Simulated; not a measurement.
# A ladder of settings on random rock-salt alloy of NbC and TiC (64 atoms), part 2 of 2

One fixed geometry of random rock-salt alloy of NbC and TiC (64 atoms) is solved on a ladder of settings. A setting counts as converged where the r.m.s. difference of forces stays under 1 % of the r.m.s. force.

Kohn-Sham DFT, PBE, PAW (set soft_2), plane waves.

The cell: 20 Nb, 32 C and 12 Ti. The host structure and its lattice constant were typed by rule, without a check against the phase diagram.

So far. Step 9 (Functional BLYP): Forces differ from the reference by 34 meV/Å r.m.s., 9.3 % of their size; the pressure by +9.7 GPa. Step 10 (Own harder PAW set (820 eV)): Forces differ from the reference by 0.30 meV/Å r.m.s., 0.083 % of their size. It took 5.7 min and 10 cycles; the reference's time can't be set against it, since the two runs asked for unlike analyses.

## 12. The reference in detail

With the settings judged, the reference run is read for its physics.

Length of the force by element:

```
element  coordination  atoms  mean length of the force (eV/Å)  spread  least   most
      C           all     32                            0.631   0.235  0.141   1.08
     Nb           all     20                            0.586   0.282  0.171   1.39
     Ti           all     12                            0.472   0.130  0.240  0.689
```

Intrinsic-atomic-orbital charges by element:

```
element  coordination  atoms  mean charge (e)  spread   least    most
      C           all     32           -0.719  0.0373  -0.778  -0.635
     Nb           all     20            0.643   0.008   0.622   0.655
     Ti           all     12            0.845  0.0044   0.838   0.852
```

Charge against the make-up of the first shell:

```
Nb neighbours of C  atoms  mean charge (e)
                 2      5           -0.774
                 3      9           -0.742
                 4      9           -0.712
                 5      7           -0.681
                 6      2           -0.638
```

Density of states as counts of states in windows of 1 eV (from the Fermi level), total and the larger projections:

```
from (eV)  to (eV)  total   C p  Nb d  Ti d   C s
      -14      -13    0.3   0.0   0.0   0.0   0.1
      -13      -12    5.0   0.1   0.1   0.0   2.0
      -12      -11   24.9   0.4   5.7   0.8  13.1
      -11      -10   32.2   0.4   5.2   2.3  20.9
      -10       -9    1.6   0.0   0.0   0.1   1.4
       -9       -8    0.0   0.0   0.0   0.0   0.0
       -8       -7    1.0   0.4   0.3   0.1   0.0
       -7       -6   11.7   5.1   4.1   0.7   0.3
       -6       -5   30.3  14.8   9.8   1.9   0.7
       -5       -4   54.5  27.5  19.5   3.9   0.9
       -4       -3   62.6  30.1  18.9  11.1   0.8
       -3       -2   24.4  11.9   4.6   7.1   0.3
       -2       -1   11.4   6.4   2.9   1.8   0.0
       -1        0   17.0   5.3   7.4   3.7   0.1
        0        1   25.7   5.7  10.4   8.5   0.5
        1        2   51.9   8.5  19.8  21.9   0.7
```

The curve was stored every 0.10 eV, coarse against its broadening of 0.08 eV, so these counts are rough.

The stored curve holds about 277 of the 532 electrons; the rest, give or take the few that broadening carries across the Fermi level, lie in deeper levels below its range.

The levels nearest the highest filled one (over half full), pooled over k-points and spins:

```
level less the highest filled one (eV)  occupation
                               -0.0262        1.54
                               -0.0206        1.45
                               -0.0167        1.39
                               -0.0119        1.30
                               -2.0e-4        1.08
                                     0        1.07
                                0.0185       0.711
                                0.0299       0.519
                                0.0338       0.461
                                0.0423       0.352
                                0.0469       0.302
                                0.0487       0.284
```

Electrostatic potential energy in the ac plane at fractional y = 0.001, with atoms of Nb and C and Ti within 0.2 Å of it. With pseudopotentials it is smooth inside the atoms' cores, unlike the true potential.

Ten even steps from '0' (-66 eV) to '9' (17 eV), each cell a mean:
```
0269952489755568972269841
4589987899976679997799975
8899999999998899999999998
9999987799999999986679999
5799765679975589852147986
0489755568950279720026972
2699755569962389730027983
7999866689998899864368998
9999998999999999998899999
6799999999987789999999986
1379975699865579985589852
0158830389755568961169730
0269952489755568973279840
3589987899876679997799974
8899999999998899999999998
9999876789999999976689999
5799621369975699741148996
0488400048840279620027972
2588510158952389730037984
7899743579987899864468998
8999988899999999988899999
6789998999987789999999986
1369975699865569986589852
0158830389755568961169840
```
Columns run along a (8.8 Å; values clipped at the 3rd and 97th percentile), rows up along c (8.8 Å). Atoms in or near the plane, at fractional coordinates: Nb at (0.00, 0.00), C at (0.25, 0.00), Nb at (0.25, 0.25), C at (0.00, 0.25), Nb at (0.00, 0.50), C at (0.25, 0.50), Ti at (0.25, 0.75), C at (0.00, 0.75), Ti at (0.50, 0.00), C at (0.75, 0.00), Nb at (0.75, 0.25), C at (0.50, 0.25), Ti at (0.50, 0.50), C at (0.75, 0.50) and more.

Valence density in the ac plane at fractional y = 0.001, with atoms of Nb and C and Ti within 0.2 Å of it. It is the smooth field of the valence electrons, not physical close to the nuclei.

Values in units of 1e0 e/Å³, 13 rows by 16 columns, each cell a mean:
```
3.8 1.5 0.5 1.1 1.3 0.7 0.5 3.6 5.3 1.4 0.5 1.2 1.4 0.7 0.7 3.1
0.7 0.4 0.2 0.5 0.6 0.3 0.2 0.5 0.6 0.3 0.3 0.6 0.7 0.4 0.3 0.6
1.4 0.7 0.6 4.0 5.7 1.3 0.5 1.2 1.4 0.7 0.7 3.3 3.9 1.6 0.6 1.2
1.5 0.8 0.7 5.0 7.2 1.7 0.5 1.3 1.5 0.8 0.9 4.0 4.6 2.0 0.6 1.4
0.7 0.4 0.2 0.6 0.9 0.3 0.2 0.5 0.6 0.3 0.3 0.9 1.2 0.5 0.3 0.6
3.1 1.0 0.4 0.9 1.1 0.5 0.4 2.4 3.3 0.8 0.4 1.0 1.1 0.6 0.6 2.5
4.8 2.0 0.6 1.4 1.7 0.9 0.9 6.3 8.2 2.0 0.6 1.5 1.6 0.9 1.1 4.4
1.9 0.6 0.4 0.7 0.9 0.5 0.3 1.4 2.0 0.5 0.3 0.7 0.8 0.4 0.4 1.5
0.8 0.5 0.4 1.6 2.0 0.6 0.4 0.7 0.8 0.4 0.4 1.6 1.9 0.6 0.3 0.7
1.7 0.9 1.2 4.4 4.9 2.0 0.7 1.5 1.6 0.9 1.2 4.5 4.8 2.0 0.6 1.4
1.2 0.6 0.6 2.4 3.0 1.0 0.5 0.9 1.1 0.6 0.6 2.5 2.9 1.0 0.4 0.9
1.3 0.5 0.3 0.6 0.7 0.4 0.3 0.7 1.0 0.4 0.3 0.6 0.7 0.4 0.3 1.0
4.6 2.0 0.6 1.3 1.6 0.8 0.7 5.1 7.4 2.0 0.5 1.3 1.5 0.8 0.9 4.0
```
Columns run along a (8.8 Å), rows up along c (8.8 Å). Atoms in or near the plane, at fractional coordinates: Nb at (0.00, 0.00), C at (0.25, 0.00), Nb at (0.25, 0.25), C at (0.00, 0.25), Nb at (0.00, 0.50), C at (0.25, 0.50), Ti at (0.25, 0.75), C at (0.00, 0.75), Ti at (0.50, 0.00), C at (0.75, 0.00), Nb at (0.75, 0.25), C at (0.50, 0.25), Ti at (0.50, 0.50), C at (0.75, 0.50) and more.

Mean intrinsic-atomic-orbital charges: C -0.72, Nb +0.64, Ti +0.84 e. The charge on C changes by +0.032 e for each Nb neighbour that takes the place of another kind, on average.

## 13. Local order

These statistics describe the geometry on which the runs were made.

Density 6.79 g/cm³, 10.77 Å³ an atom.

Pair distribution functions g(r), in bins of 0.2 Å:

```
r (Å)  total    C-C  C-Nb  C-Ti  Nb-Nb  Nb-Ti  Ti-Ti
 2.10   1.96   0.00  3.63  4.38   0.00   0.00   0.00
 2.30   3.31   0.00  6.90  6.20   0.00   0.00   0.00
 2.50   0.00   0.00  0.00  0.00   0.00   0.00   0.00
 2.70   0.00   0.00  0.00  0.00   0.00   0.00   0.00
 2.90   0.00   0.00  0.00  0.00   0.00   0.00   0.00
 3.10   5.24  10.48  0.00  0.00  10.28  10.66  10.11
 3.30   0.04   0.05  0.00  0.00   0.13   0.11   0.00
 3.50   0.00   0.00  0.00  0.00   0.00   0.00   0.00
 3.70   0.44   0.00  0.99  0.70   0.00   0.00   0.00
 3.90   1.90   0.00  3.69  3.98   0.00   0.00   0.00
 4.10   0.00   0.00  0.00  0.00   0.00   0.00   0.00
 4.30   0.32   0.87  0.00  0.00   0.36   0.24   0.99
 4.50   1.00   1.77  0.00  0.00   2.31   2.33   1.75
 4.70   0.00   0.00  0.00  0.00   0.00   0.00   0.00
 4.90   4.15   0.00  8.32  8.33   0.00   0.00   0.00
 5.10   0.06   0.00  0.14  0.11   0.00   0.00   0.00
 5.30   1.29   2.63  0.00  0.00   2.47   2.77   1.84
 5.50   2.23   4.39  0.00  0.00   4.46   4.42   4.91
 5.70   0.00   0.00  0.00  0.00   0.00   0.00   0.00
 5.90   0.00   0.00  0.00  0.00   0.00   0.00   0.00
 6.10   0.05   0.10  0.00  0.00   0.11   0.15   0.00
 6.30   1.27   2.54  0.00  0.00   2.28   2.90   1.95
 6.50   0.58   0.00  1.15  1.18   0.00   0.00   0.00
 6.70   2.35   0.00  4.71  4.69   0.00   0.00   0.00
 6.90   1.55   2.95  0.00  0.00   3.21   3.23   3.45
 7.10   0.56   1.27  0.00  0.00   0.94   1.09   0.61
 7.30   1.90   0.00  3.81  3.81   0.00   0.00   0.00
 7.50   0.03   0.05  0.02  0.03   0.00   0.00   0.07
```

Bonds by pair of elements; cutoffs follow the first minimum of g(r), held within bounds set by covalent radii, and pairs that aren't listed don't count as bonded:

```
pair A-B  cutoff (Å)  bonds  mean length (Å)  spread (Å)  shortest (Å)  B about A  A about B
    C-Nb        2.81    120             2.21       0.026          2.13       3.75          6
    C-Ti        2.76     72             2.21       0.024          2.14       2.25          6
```

How many atoms have how many bonded neighbours:

```
element  mean   6
      C     6  32
     Nb     6  20
     Ti     6  12
```

Bond angles (no mean is given where the spread exceeds 20°):

```
  angle  count  mean (°)  spread (°)
 C-Nb-C    300         -           -
Nb-C-Ti    228         -           -
Nb-C-Nb    186         -           -
 C-Ti-C    180         -           -
Ti-C-Ti     66         -           -
```

First main peaks of g(r), for some of the pairs, lie near 3.12 Å (C-C), 2.21 Å (C-Nb), 2.21 Å (C-Ti), 3.12 Å (Nb-Nb), 3.12 Å (Nb-Ti) and 3.13 Å (Ti-Ti). By these cutoffs all C atoms have 6, all Nb atoms have 6 and all Ti atoms have 6 bonded neighbours.

The surroundings of Nb63, which bears the longest force, nearest first, numbered as they follow in the input and with coordinates relative to it.

```
atom      x      y      z  distance (Å)  bonds  intrinsic-atomic-orbital charge (e)     Fx     Fy  Fz (eV/Å)
Nb63   0.00   0.00   0.00          0.00      6                                 0.65  -0.58  -1.18       0.43
 C42  -0.01   2.16   0.00          2.16      6                                -0.70  -0.33   0.34      -0.09
 C32   2.18  -0.06   0.01          2.18      6                                -0.68   0.37  -0.27       0.36
 C52   0.00  -0.06  -2.18          2.18      6                                -0.74  -0.45  -0.68      -0.70
 C64  -2.21  -0.08   0.04          2.21      6                                -0.74  -0.16   0.58      -0.39
 C60   0.03  -0.07   2.22          2.23      6                                -0.78  -0.08  -0.29       0.18
 C58  -0.01  -2.28   0.04          2.28      6                                -0.75   0.22  -0.29      -0.36
Nb45   0.01   2.14   2.19          3.07      6                                 0.64  -0.53  -0.33       0.50
 Nb9   2.20   2.14   0.00          3.07      6                                 0.64   0.39   0.33      -0.34
Ti41  -2.21   2.15  -0.02          3.08      6                                 0.84  -0.15  -0.12       0.44
```

The column of bonds counts only the pairs C-Nb within 2.81 Å, C-Ti within 2.76 Å; other neighbours, such as metal atoms beside each other in a compound, aren't counted, and periodic images can show an atom twice.

## 14. Outcome

```yaml
free_energy_per_atom: -2017.3769 eV/atom
density: 6.786 g/cm³
pressure: 4.303 GPa
r_m_s_force_component: 0.3669 eV/Å
wall_time_of_the_9_dft_runs: 22 min
```

Tightening the reference moves its forces by 0.054 % with a cutoff of 500 eV and 39 % with the k-mesh 3×3×3, so it isn't converged in k-sampling. Of the other numerical variants, Γ point alone (61 %) lies over 1 %. Among the changes of functional, dispersion, potentials or spin set against this reference that can be judged, functional BLYP moves the forces most, by 34 meV/Å r.m.s. (9.3 %). Left aside here: spin polarised (0.013 meV/Å).

38 levels are partly filled, by over 2 % (on the run's k-points): at this level the cell shows no clear gap. By these cutoffs all C atoms have 6, all Nb atoms have 6 and all Ti atoms have 6 bonded neighbours.

What to keep in mind: In the spin-polarised runs the search for a state of lower energy was switched off. The geometry was built by rule, was displaced at random and isn't relaxed at this level: its force components are 0.37 eV/Å r.m.s. The pressure of 4.3 GPa belongs to a cell and atoms that aren't relaxed at this level.

Wall times in the study that this comes from, which may hold more runs than are used here (Ti3Nb5C8, 64 atoms), all on 4 threads of Arm Neoverse V1, shared host:

| run | level | k-mesh | cutoff | wall time |
| --- | --- | --- | --- | --- |
| SCF and DOS | PBE | 2×2×2 | 420 eV | 99 s |
| SCF and DOS | revPBE | 2×2×2 | 420 eV | 95 s |
| SCF and DOS | PBEsol | 2×2×2 | 420 eV | 90 s |
| SCF and DOS | PBE | 3×3×3 | 420 eV | 4.7 min |
| SCF and DOS | PBE | 2×2×2 | 500 eV | 2 min |
| SCF and DOS (altered settings) | PBE | 1×1×1 | 420 eV | 9.4 s |
| SCF and DOS | PBE, spin-polarised | 2×2×2 | 420 eV | 3.4 min |
| SCF and DOS | BLYP | 2×2×2 | 420 eV | 94 s |
| SCF and DOS | PBE | 2×2×2 | 820 eV | 5.7 min |

[Logs are printed without paths, hosts, clocks, repeated set-up lines and the standing remarks that a program may print on its own settings, such as how far it seeks lower states.]

[Hosts, paths, dates, database ids (printed as entryN), source tags and the programs' standing remarks are cut or masked in the printed files.]
